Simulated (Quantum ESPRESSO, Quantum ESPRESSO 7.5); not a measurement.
**2H-MoSe2, 1 layer, rectangular cell: a series in strain along the second axis**

Wanted: a table for 2H-MoSe2, 1 layer, rectangular cell against strain along the second axis, and what can be fitted to it.

Program: Quantum ESPRESSO 7.5. Level of theory: plane-wave DFT, PBE, GBRV ultrasoft pseudopotentials. Results are calculated unless marked as measured.

Report form: the programs' logs are mostly left out.

## Step 1: Set-up

The cell holds 6 atoms: 4 Se and 2 Mo. Cell: a = 3.320 Å, b = 5.750 Å, c = 18.531 Å, α = 90.0°, β = 90.0°, γ = 90.0°. It derives from MoSe2. Vacuum lies along c.

Set-up: Cell and atoms are first relaxed; each strained cell is then held, the other axis too, and the atoms relax in it. A periodic run with 15 Å of vacuum in the starting cell gives the vacuum levels, and bands follow along a path.

Members -2, -1, 0, 1 and 2 took the same steps and show in the table alone.

## Step 2: Variable-cell relaxation of the reference

What the set-up leaves free in this member is relaxed.

ref.relax.in

```
&control
  prefix = 'ref.relax'
  outdir = './out'
  pseudo_dir = './pseudo'
  nstep = 80
  forc_conv_thr = 0.0004
  calculation = 'vc-relax'
  etot_conv_thr = 1e-06
/
&system
  ibrav = 0
  nat = 6
  ntyp = 2
  ecutwfc = 50
  ecutrho = 250
  occupations = 'smearing'
  smearing = 'fd'
  degauss = 0.004
/
&electrons
  conv_thr = 1e-09
  mixing_beta = 0.4
  electron_maxstep = 120
  mixing_mode = 'plain'
/
&ions
/
&cell
  cell_dofree = '2Dxy'
  press_conv_thr = 0.3
/
ATOMIC_SPECIES
  Se  78.9710  se_pbe_v1.uspp.F.UPF
  Mo  95.9500  mo_pbe_v1.uspp.F.UPF
CELL_PARAMETERS angstrom
  3.32000000000000 0.00000000000000 0.00000000000000
  0.00000000000000 5.75040868112867 0.00000000000000
  0.00000000000000 0.00000000000000 18.53106367355032
ATOMIC_POSITIONS crystal
  Se  0.999999999900 0.333333333400 0.404725823197
  Se  0.500000000000 0.833333333400 0.404725823197
  Mo  0.000000000000 0.000000000000 0.500000000000
  Mo  0.500000000000 0.500000000000 0.500000000000
  Se  0.999999999900 0.333333333400 0.595274176803
  Se  0.500000000000 0.833333333400 0.595274176803
K_POINTS automatic
  10 6 1 0 0 0
```

On the command line:

```console
$ OMP_NUM_THREADS=1 mpirun -n 4 pw.x -nk 4 -in ref.relax.in > ref.relax.out
```

Wall time 14 min (4 MPI ranks of Arm Neoverse V1, shared host); peak memory 1.3 GiB.

The steps of the relaxation:

| step | energy less that of the first step (eV) | largest force (eV/Å) | volume (Å³) |
| --- | --- | --- | --- |
| 1 | 0.0000 | 1.3659 | 353.78 |
| 2 | -0.1442 | 0.9730 | 352.07 |
| 3 | -0.2415 | 0.5029 | 350.46 |
| 4 | -0.2722 | 0.0171 | 349.36 |
| 5 | -0.2735 | 0.0208 | 349.89 |
| 6 | -0.2747 | 0.0331 | 350.47 |
| 7 | -0.2761 | 0.0347 | 351.35 |
| 8 | -0.2774 | 0.0224 | 352.67 |
| 9 | -0.2776 | 0.0060 | 353.42 |
| 10 | -0.2776 | 0.0020 | 353.42 |
| 11 | -0.2776 | 0.0020 | 353.42 |

| cell as run | before | after | change |
| --- | --- | --- | --- |
| a (Å) | 3.320 | 3.318 | -0.1 % |
| b (Å) | 5.750 | 5.747 | -0.1 % |

The atoms that moved most (Å, along periodic axes as changes of fractional coordinates times the final cell, across vacuum about the mean position):

| atom | dx | dy | dz | length |
| --- | --- | --- | --- | --- |
| Se6 | 0.000 | 0.000 | -0.096 | 0.096 |
| Se2 | 0.000 | 0.000 | 0.096 | 0.096 |
| Se5 | 0.000 | 0.000 | -0.096 | 0.096 |
| Se1 | 0.000 | 0.000 | 0.096 | 0.096 |

 The last row is no step: it is a fresh SCF in the final cell with a new plane-wave basis, +0 meV from the row before.

Numbers from this step:

| Quantity | Value |
| --- | --- |
| free energy | -6168.6980 eV |
| Fermi energy | 0.7335 eV |

## Step 3: Relaxing the ions, -4 %

m0.relax.in

```
&control
  prefix = 'm0.relax'
  outdir = './out'
  pseudo_dir = './pseudo'
  nstep = 40
  forc_conv_thr = 0.0003
  calculation = 'relax'
  tstress = .true.
/
&system
  ibrav = 0
  nat = 6
  ntyp = 2
  ecutwfc = 50
  ecutrho = 250
  occupations = 'smearing'
  smearing = 'fd'
  degauss = 0.002
/
&electrons
  conv_thr = 1e-09
  mixing_beta = 0.4
  electron_maxstep = 120
  mixing_mode = 'plain'
/
&ions
/
ATOMIC_SPECIES
  Se  78.9710  se_pbe_v1.uspp.F.UPF
  Mo  95.9500  mo_pbe_v1.uspp.F.UPF
CELL_PARAMETERS angstrom
  3.31832021700000 0.00000000000000 0.00000000000000
  0.00000000000000 5.51758882080000 0.00000000000000
  0.00000000000000 0.00000000000000 18.53106367400000
ATOMIC_POSITIONS crystal
  Se  0.999999999900 0.333334077800 0.409929228600
  Se  0.500000000000 0.833334166800 0.409929240600
  Mo  0.000000000000 -0.000001680600 0.500000000000
  Mo  0.500000000000 0.499998525100 0.500000000000
  Se  0.999999999900 0.333334077800 0.590070771400
  Se  0.500000000000 0.833334166800 0.590070759400
K_POINTS automatic
  10 6 1 0 0 0
```

On the command line:

```console
$ OMP_NUM_THREADS=1 mpirun -n 4 pw.x -nk 4 -in m0.relax.in > m0.relax.out
```

Wall time 6.3 min (4 MPI ranks); peak memory 1.2 GiB; 25 min of CPU time.

Relaxation path:

| step | energy less that of the first step (eV) | largest force (eV/Å) |
| --- | --- | --- |
| 1 | 0.0000 | 0.4326 |
| 2 | -0.0153 | 0.2598 |
| 3 | -0.0226 | 0.0905 |
| 4 | -0.0235 | 0.0375 |
| 5 | -0.0236 | 0.0194 |
| 6 | -0.0236 | 0.0020 |

The atoms that moved most (Å):

| atom | dx | dy | dz | length |
| --- | --- | --- | --- | --- |
| Se2 | 0.000 | 0.005 | -0.023 | 0.024 |
| Se6 | 0.000 | 0.005 | 0.023 | 0.024 |
| Se5 | 0.000 | 0.005 | 0.023 | 0.024 |
| Se1 | 0.000 | 0.005 | -0.023 | 0.024 |
| Mo4 | 0.000 | -0.011 | 0.000 | 0.011 |
| Mo3 | 0.000 | -0.011 | 0.000 | 0.011 |

Final coordinates:

```cif
data_structure
_symmetry_space_group_name_H-M 'P 1'
_symmetry_Int_Tables_number 1
_cell_length_a 3.3183
_cell_length_b 5.5176
_cell_length_c 18.5311
_cell_angle_alpha 90.000
_cell_angle_beta 90.000
_cell_angle_gamma 90.000
_cell_volume 339.29
loop_
_atom_site_label
_atom_site_type_symbol
_atom_site_fract_x
_atom_site_fract_y
_atom_site_fract_z
_atom_site_occupancy
Se1 Se 0.00000 0.33432 0.40867 1
Se2 Se 0.50000 0.83432 0.40867 1
Mo3 Mo 0.00000 0.99804 0.50000 1
Mo4 Mo 0.50000 0.49804 0.50000 1
Se5 Se 0.00000 0.33432 0.59133 1
Se6 Se 0.50000 0.83432 0.59133 1
```

The relaxation lowers the energy by 4 meV an atom.

Read from the output:

```
free energy  : -6168.5833 eV
Fermi energy : 1.143 eV
```

## Step 4: Ground state, -4 %

The self-consistent run of this member.

m0.scf.in

```
&control
  prefix = 'm0.scf'
  outdir = './out'
  pseudo_dir = './pseudo'
  calculation = 'scf'
  tprnfor = .true.
/
&system
  ibrav = 0
  nat = 6
  ntyp = 2
  ecutwfc = 40
  ecutrho = 200
  occupations = 'smearing'
  smearing = 'fd'
  degauss = 0.002
  nbnd = 30
/
&electrons
  conv_thr = 1e-09
  mixing_beta = 0.4
  electron_maxstep = 120
  mixing_mode = 'plain'
/
ATOMIC_SPECIES
  Se  78.9710  se_pbe_v1.uspp.F.UPF
  Mo  95.9500  mo_pbe_v1.uspp.F.UPF
CELL_PARAMETERS angstrom
  3.31832021700000 0.00000000000000 0.00000000000000
  0.00000000000000 5.51758882080000 0.00000000000000
  0.00000000000000 0.00000000000000 18.53106367400000
ATOMIC_POSITIONS crystal
  Se  0.999999999900 0.334315282300 0.408669661300
  Se  0.500000000000 0.834315272500 0.408669643100
  Mo  0.000000000000 -0.001963897000 0.500000000000
  Mo  0.500000000000 0.498036121000 0.500000000000
  Se  0.999999999900 0.334315282300 0.591330338700
  Se  0.500000000000 0.834315272500 0.591330356900
K_POINTS automatic
  10 6 1 0 0 0
```

On the command line:

```console
$ OMP_NUM_THREADS=1 mpirun -n 4 pw.x -nk 4 -in m0.scf.in > m0.scf.out
```

The job ended after 67 s (4 MPI ranks; peak memory 0.79 GiB; 4.4 min of CPU time).

Read from the output:

```
free energy                          : -6168.5546 eV
Fermi energy                         : 1.065 eV
valence top, on the run's zero       : 0.2811 eV
conduction bottom, on the run's zero : 1.814 eV
gap by band count                    : 1.533 eV
```

## Step 5: Potential by pp.x, -4 %

plot_num = 11 writes the bare and Hartree potential, from which vacuum levels or, in a crystal, the mean potential are read.

m0.pot.in

```
&inputpp
  prefix = 'm0.scf'
  outdir = './out'
  filplot = 'm0.pot.dat'
  plot_num = 11
/
```

On the command line:

```console
$ OMP_NUM_THREADS=1 mpirun -n 4 pp.x -in m0.pot.in > m0.pot.out
```

Wall time 1.1 s (4 MPI ranks); peak memory 0.12 GiB; 4.1 s of CPU time.

This step gave:

```
slope of the potential above                                          : 9.51e-5 eV/Å
upper vacuum line continued to the top atoms, over the valence top    : 5.244 eV
slope of the potential below                                          : -5.98e-5 eV/Å
lower vacuum line continued to the bottom atoms, over the valence top : 5.245 eV
vacuum level at the upper face over the valence top of the mesh       : 5.245 eV
vacuum level at the lower face over the valence top of the mesh       : 5.245 eV
```

Electrostatic potential energy of an electron; zero at the highest filled level of the SCF mesh. Potential energy, planar mean against z:

| z (Å) | potential energy, planar mean (eV) |
| --- | --- |
| 0.0 | 5.24 |
| 0.5 | 5.24 |
| 1.0 | 5.24 |
| 1.5 | 5.24 |
| 2.0 | 5.24 |
| 2.5 | 5.24 |
| 3.0 | 5.24 |
| 3.5 | 5.24 |
| 4.0 | 5.24 |
| 4.5 | 5.24 |
| 5.0 | 5.22 |
| 5.5 | 5.13 |
| 6.0 | 4.74 |
| 6.5 | 2.98 |
| 7.0 | -4.76 |
| 7.5 | -16.3 |
| 8.0 | -10.3 |
| 8.5 | -5.91 |
| 9.0 | -20.9 |
| 9.5 | -22.0 |
| 10.0 | -6.39 |
| 10.5 | -9.64 |
| 11.0 | -16.6 |
| 11.5 | -5.61 |
| 12.0 | 2.74 |
| 12.5 | 4.69 |
| 13.0 | 5.12 |
| 13.5 | 5.21 |
| 14.0 | 5.24 |
| 14.5 | 5.24 |
| 15.0 | 5.24 |
| 15.5 | 5.24 |
| 16.0 | 5.24 |
| 16.5 | 5.24 |
| 17.0 | 5.24 |
| 17.5 | 5.24 |
| 18.0 | 5.24 |

## Step 6: Bands along a path, -4 %

Bands along a path place the edges.

m0.bands.in is the input of step 4 with these lines changed:

```diff
@@ -1,7 +1,6 @@
 &control
-  prefix = 'm0.scf'
+  prefix = 'm0.bands'
   outdir = './out'
   pseudo_dir = './pseudo'
-  calculation = 'scf'
-  tprnfor = .true.
+  calculation = 'bands'
 /
@@ -16,6 +15,6 @@
   degauss = 0.002
-  nbnd = 30
+  nbnd = 32
 /
 &electrons
-  conv_thr = 1e-09
+  conv_thr = 1e-07
   mixing_beta = 0.4
@@ -38,3 +37,8 @@
   Se  0.500000000000 0.834315272500 0.591330356900
-K_POINTS automatic
-  10 6 1 0 0 0
+K_POINTS crystal_b
+5
+  0.0000000000 0.0000000000 0.0000000000 12
+  0.5000000000 0.0000000000 0.0000000000 12
+  0.5000000000 0.5000000000 0.0000000000 12
+  0.0000000000 0.5000000000 0.0000000000 12
+  0.0000000000 0.0000000000 0.0000000000 1
```

On the command line:

```console
$ cp -r out/m0.scf.save out/m0.bands.save
$ cp out/m0.scf.xml out/m0.bands.xml
$ OMP_NUM_THREADS=1 mpirun -n 4 pw.x -nk 4 -in m0.bands.in > m0.bands.out
```

Elapsed: 1.9 min, on 4 MPI ranks; peak memory 0.5 GiB; 7.7 min of CPU time.

This step gave:

| Property | Result |
| --- | --- |
| valence top, on the run's zero | 0.3070 eV |
| conduction bottom, on the run's zero | 1.808 eV |
| gap by band count | 1.500 eV |

Band numbers count within the set of bands kept for display. Electronic bands along the path, in eV, zero at the highest filled level of the SCF mesh; v1 is the highest filled band, c1 the lowest empty one:

| point | v4 | v3 | v2 | v1 | c1 | c2 | c3 | c4 |
| --- | --- | --- | --- | --- | --- | --- | --- | --- |
| Γ | -0.86 | -0.81 | -0.61 | -0.48 | 2.12 | 2.46 | 2.91 | 3.03 |
| halfway | -1.47 | -0.90 | -0.68 | -0.07 | 1.73 | 1.84 | 2.38 | 2.41 |
| X | -1.81 | -1.81 | -0.28 | -0.28 | 1.86 | 1.86 | 2.38 | 2.38 |
| halfway | -1.80 | -1.80 | -0.27 | -0.27 | 2.00 | 2.00 | 2.37 | 2.37 |
| S | -0.83 | -0.83 | -0.34 | -0.34 | 2.02 | 2.02 | 2.46 | 2.46 |
| halfway | -1.30 | -1.30 | -0.70 | -0.70 | 1.61 | 1.61 | 2.40 | 2.40 |
| Y | -1.40 | -1.40 | -0.81 | -0.81 | 1.83 | 1.83 | 2.15 | 2.15 |
| halfway | -0.95 | -0.92 | -0.83 | -0.50 | 2.01 | 2.09 | 2.53 | 2.53 |
| Γ | -0.86 | -0.81 | -0.61 | -0.48 | 2.12 | 2.46 | 2.91 | 3.03 |

Along this path the valence top lies between Γ and X and the conduction bottom between S and Y.

## Step 7: Relaxing the ions, -3 %

m1.relax.in

```
&control
  prefix = 'm1.relax'
  outdir = './out'
  pseudo_dir = './pseudo'
  nstep = 40
  forc_conv_thr = 0.0003
  calculation = 'relax'
  tstress = .true.
/
&system
  ibrav = 0
  nat = 6
  ntyp = 2
  ecutwfc = 50
  ecutrho = 250
  occupations = 'smearing'
  smearing = 'fd'
  degauss = 0.002
/
&electrons
  conv_thr = 1e-09
  mixing_beta = 0.4
  electron_maxstep = 120
  mixing_mode = 'plain'
/
&ions
/
ATOMIC_SPECIES
  Se  78.9710  se_pbe_v1.uspp.F.UPF
  Mo  95.9500  mo_pbe_v1.uspp.F.UPF
CELL_PARAMETERS angstrom
  3.31832021700000 0.00000000000000 0.00000000000000
  0.00000000000000 5.57506370435000 0.00000000000000
  0.00000000000000 0.00000000000000 18.53106367400000
ATOMIC_POSITIONS crystal
  Se  0.999999999900 0.333334077800 0.409929228600
  Se  0.500000000000 0.833334166800 0.409929240600
  Mo  0.000000000000 -0.000001680600 0.500000000000
  Mo  0.500000000000 0.499998525100 0.500000000000
  Se  0.999999999900 0.333334077800 0.590070771400
  Se  0.500000000000 0.833334166800 0.590070759400
K_POINTS automatic
  10 6 1 0 0 0
```

On the command line:

```console
$ OMP_NUM_THREADS=1 mpirun -n 4 pw.x -nk 4 -in m1.relax.in > m1.relax.out
```

Wall time 6.6 min (4 MPI ranks); peak memory 1.2 GiB; 26 min of CPU time.

Step by step:

| step | energy less that of the first step (eV) | largest force (eV/Å) |
| --- | --- | --- |
| 1 | 0.0000 | 0.3151 |
| 2 | -0.0081 | 0.1937 |
| 3 | -0.0121 | 0.0717 |
| 4 | -0.0127 | 0.0266 |
| 5 | -0.0128 | 0.0142 |
| 6 | -0.0128 | 0.0012 |

The atoms that moved most (Å):

| atom | dx | dy | dz | length |
| --- | --- | --- | --- | --- |
| Se5 | 0.000 | 0.004 | 0.017 | 0.018 |
| Se1 | 0.000 | 0.004 | -0.017 | 0.018 |
| Se6 | 0.000 | 0.004 | 0.017 | 0.018 |
| Se2 | 0.000 | 0.004 | -0.017 | 0.018 |
| Mo4 | 0.000 | -0.008 | 0.000 | 0.008 |
| Mo3 | 0.000 | -0.008 | 0.000 | 0.008 |

Final coordinates:

```cif
data_structure
_symmetry_space_group_name_H-M 'P 1'
_symmetry_Int_Tables_number 1
_cell_length_a 3.3183
_cell_length_b 5.5751
_cell_length_c 18.5311
_cell_angle_alpha 90.000
_cell_angle_beta 90.000
_cell_angle_gamma 90.000
_cell_volume 342.82
loop_
_atom_site_label
_atom_site_type_symbol
_atom_site_fract_x
_atom_site_fract_y
_atom_site_fract_z
_atom_site_occupancy
Se1 Se 0.00000 0.33404 0.40899 1
Se2 Se 0.50000 0.83404 0.40899 1
Mo3 Mo 0.00000 0.99858 0.50000 1
Mo4 Mo 0.50000 0.49858 0.50000 1
Se5 Se 0.00000 0.33404 0.59101 1
Se6 Se 0.50000 0.83404 0.59101 1
```

The relaxation lowers the energy by 2 meV an atom.

Read from the output:

- free energy: -6168.6349 eV
- Fermi energy: 1.030 eV

## Step 8: Ground state, -3 %

m1.scf.in

```
&control
  prefix = 'm1.scf'
  outdir = './out'
  pseudo_dir = './pseudo'
  calculation = 'scf'
  tprnfor = .true.
/
&system
  ibrav = 0
  nat = 6
  ntyp = 2
  ecutwfc = 40
  ecutrho = 200
  occupations = 'smearing'
  smearing = 'fd'
  degauss = 0.002
  nbnd = 30
/
&electrons
  conv_thr = 1e-09
  mixing_beta = 0.4
  electron_maxstep = 120
  mixing_mode = 'plain'
/
ATOMIC_SPECIES
  Se  78.9710  se_pbe_v1.uspp.F.UPF
  Mo  95.9500  mo_pbe_v1.uspp.F.UPF
CELL_PARAMETERS angstrom
  3.31832021700000 0.00000000000000 0.00000000000000
  0.00000000000000 5.57506370435000 0.00000000000000
  0.00000000000000 0.00000000000000 18.53106367400000
ATOMIC_POSITIONS crystal
  Se  0.999999999900 0.334044736400 0.408990014300
  Se  0.500000000000 0.834044751200 0.408990025300
  Mo  0.000000000000 -0.001422791800 0.500000000000
  Mo  0.500000000000 0.498577150400 0.500000000000
  Se  0.999999999900 0.334044736400 0.591009985700
  Se  0.500000000000 0.834044751200 0.591009974700
K_POINTS automatic
  10 6 1 0 0 0
```

On the command line:

```console
$ OMP_NUM_THREADS=1 mpirun -n 4 pw.x -nk 4 -in m1.scf.in > m1.scf.out
```

Run time: 63 s. Hardware: 4 MPI ranks; peak memory 0.64 GiB.

Numbers from this step:

- free energy: -6168.6062 eV
- Fermi energy: 1.004 eV
- valence top, on the run's zero: 0.2041 eV
- conduction bottom, on the run's zero: 1.768 eV
- gap by band count: 1.563 eV

## Step 9: Relaxing the ions, 3 %

m7.relax.in

```
&control
  prefix = 'm7.relax'
  outdir = './out'
  pseudo_dir = './pseudo'
  nstep = 40
  forc_conv_thr = 0.0003
  calculation = 'relax'
  tstress = .true.
/
&system
  ibrav = 0
  nat = 6
  ntyp = 2
  ecutwfc = 50
  ecutrho = 250
  occupations = 'smearing'
  smearing = 'fd'
  degauss = 0.002
/
&electrons
  conv_thr = 1e-09
  mixing_beta = 0.4
  electron_maxstep = 120
  mixing_mode = 'plain'
/
&ions
/
ATOMIC_SPECIES
  Se  78.9710  se_pbe_v1.uspp.F.UPF
  Mo  95.9500  mo_pbe_v1.uspp.F.UPF
CELL_PARAMETERS angstrom
  3.31832021700000 0.00000000000000 0.00000000000000
  0.00000000000000 5.91991300565000 0.00000000000000
  0.00000000000000 0.00000000000000 18.53106367400000
ATOMIC_POSITIONS crystal
  Se  0.999999999900 0.333334077800 0.409929228600
  Se  0.500000000000 0.833334166800 0.409929240600
  Mo  0.000000000000 -0.000001680600 0.500000000000
  Mo  0.500000000000 0.499998525100 0.500000000000
  Se  0.999999999900 0.333334077800 0.590070771400
  Se  0.500000000000 0.833334166800 0.590070759400
K_POINTS automatic
  10 6 1 0 0 0
```

On the command line:

```console
$ OMP_NUM_THREADS=1 mpirun -n 4 pw.x -nk 4 -in m7.relax.in > m7.relax.out
```

Elapsed: 7.7 min, on 4 MPI ranks; peak memory 1.3 GiB; 31 min of CPU time.

The steps of the relaxation:

| step | energy less that of the first step (eV) | largest force (eV/Å) |
| --- | --- | --- |
| 1 | 0.0000 | 0.2735 |
| 2 | -0.0059 | 0.1868 |
| 3 | -0.0096 | 0.0907 |
| 4 | -0.0106 | 0.0170 |
| 5 | -0.0107 | 0.0088 |
| 6 | -0.0107 | 0.0000 |

The atoms that moved most (Å):

| atom | dx | dy | dz | length |
| --- | --- | --- | --- | --- |
| Se1 | 0.000 | -0.003 | 0.017 | 0.018 |
| Se5 | 0.000 | -0.003 | -0.017 | 0.018 |
| Se6 | 0.000 | -0.003 | -0.017 | 0.018 |
| Se2 | 0.000 | -0.003 | 0.017 | 0.018 |
| Mo3 | 0.000 | 0.007 | 0.000 | 0.007 |
| Mo4 | 0.000 | 0.007 | 0.000 | 0.007 |

Final coordinates:

```xyz
6
Lattice="3.3183 0.0000 0.0000 0.0000 5.9199 0.0000 0.0000 0.0000 18.5311" Properties=species:S:1:pos:R:3
Se    3.3183    1.9699    7.6136
Se    1.6592    4.9298    7.6136
Mo    0.0000    0.0068    9.2655
Mo    1.6592    2.9668    9.2655
Se    3.3183    1.9699   10.9174
Se    1.6592    4.9298   10.9174
```

The relaxation lowers the energy by 2 meV an atom.

Read from the output:

- free energy: -6168.6438 eV
- Fermi energy: 0.4835 eV

[end of part 1 of 2]

[Logs are printed without paths, hosts, clocks, repeated set-up lines and the standing remarks that a program may print on its own settings, such as how far it seeks lower states.]

[Hosts, paths, dates, database ids (printed as entryN), source tags and the programs' standing remarks are cut or masked in the printed files.]

[Maps of the electrostatic potential energy from the unnamed code leave out the sawtooth potential of an applied field or a dipole correction, so their vacuum need not be flat; planar profiles and work functions include it.]
